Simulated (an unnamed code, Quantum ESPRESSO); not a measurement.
**SiC (001), wurtzite: biaxial strain and the free axis**

A thin film takes the in-plane lattice of its substrate and is free along the normal. How do the free axis and the stress follow the misfit? The strained cell has c along the film normal; unstrained it is a = 3.0562 Å, b = 3.0562 Å, c = 5.0158 Å, α = 90.00°, β = 90.00°, γ = 120.00°, with 4 atoms.

Calculated with Quantum ESPRESSO 7.5, LDA, GBRV 1.5 ultrasoft potentials, cutoff 680 eV, Fermi–Dirac smearing 0.02 eV, k-mesh 10×10×6, no spin polarisation, no spin-orbit coupling.

Relaxed positions at 0 %:

```
atom       x       y       z
  Si  0.3333  0.6667  0.0009
  Si  0.6667  0.3333  0.5009
   C  0.6667  0.3333  0.1251
   C  0.3333  0.6667  0.6251
```

| ε∥ (%) | a (Å) | c (Å) | ε⊥ (%) | σ (GPa, tension positive) |
| --- | --- | --- | --- | --- |
| −3 | 2.9645 | 5.0493 | 0.667 | −21.04 |
| −2 | 2.9951 | 5.0375 | 0.433 | −13.49 |
| −1 | 3.0256 | 5.0263 | 0.210 | −6.48 |
| 0 | 3.0562 | 5.0158 | 0.000 | 0.01 |
| 1 | 3.0868 | 5.0056 | −0.203 | 5.99 |
| 3 | 3.1479 | 4.9866 | −0.581 | 16.51 |

**Question.** A film of this kind shows the reflection with d = c/2 at 2θ = 35.922° (Cu Kα1, λ = 1.5406 Å). What are its in-plane strain and stress?

Least squares with y = y0 + y1 ε + y2 ε² (ε in %) gives ε⊥ = −0.001 + (−0.2078) ε + (0.0049) ε² and σ = 0.01 + (6.254) ε + (−0.253) ε² GPa. The linear terms put the ratio of free to applied strain at −0.208 and the biaxial modulus at 625 GPa.

Bragg's law gives c = 2λ/(2 sin θ) = 4.9960 Å, so ε⊥ = −0.395 %. Solving the quadratic for the root near zero gives ε∥ = 1.99 % and σ = 11.46 GPa. The run was made at +2 % and its stress is 11.48 GPa.

With c as the unique axis, zero normal stress gives ε⊥/ε∥ = −2C13/C33 for relaxed atoms, so 2C13/C33 is about 0.21.

The negative ε² term means that the crystal stiffens in compression and softens in tension.

The same fit over all rows at other levels or in other programs gives the strain ratio = −0.209 with PBEsol (Quantum ESPRESSO, GBRV), −0.202 with PBEsol (Quantum ESPRESSO, PseudoDojo) and −0.212 with PBEsol (unnamed code).

Wall times in the study that this comes from, which may hold more runs than are used here (SiC, 4 atoms, k-mesh 10×10×6), on shared hosts:

| program | run | level | cutoff | hardware | runs | wall time |
| --- | --- | --- | --- | --- | --- | --- |
| unnamed code | cell relaxation | PBEsol | 600 eV | 8 threads of Arm Neoverse V1 | 1 | 4.3 s |
| unnamed code | cell relaxation and bands | PBEsol | 600 eV | 8 threads of Arm Neoverse V1 | 7 | 3.2 to 5.8 s each |

[Logs are printed without paths, hosts, clocks, repeated set-up lines and the standing remarks that a program may print on its own settings, such as how far it seeks lower states.]
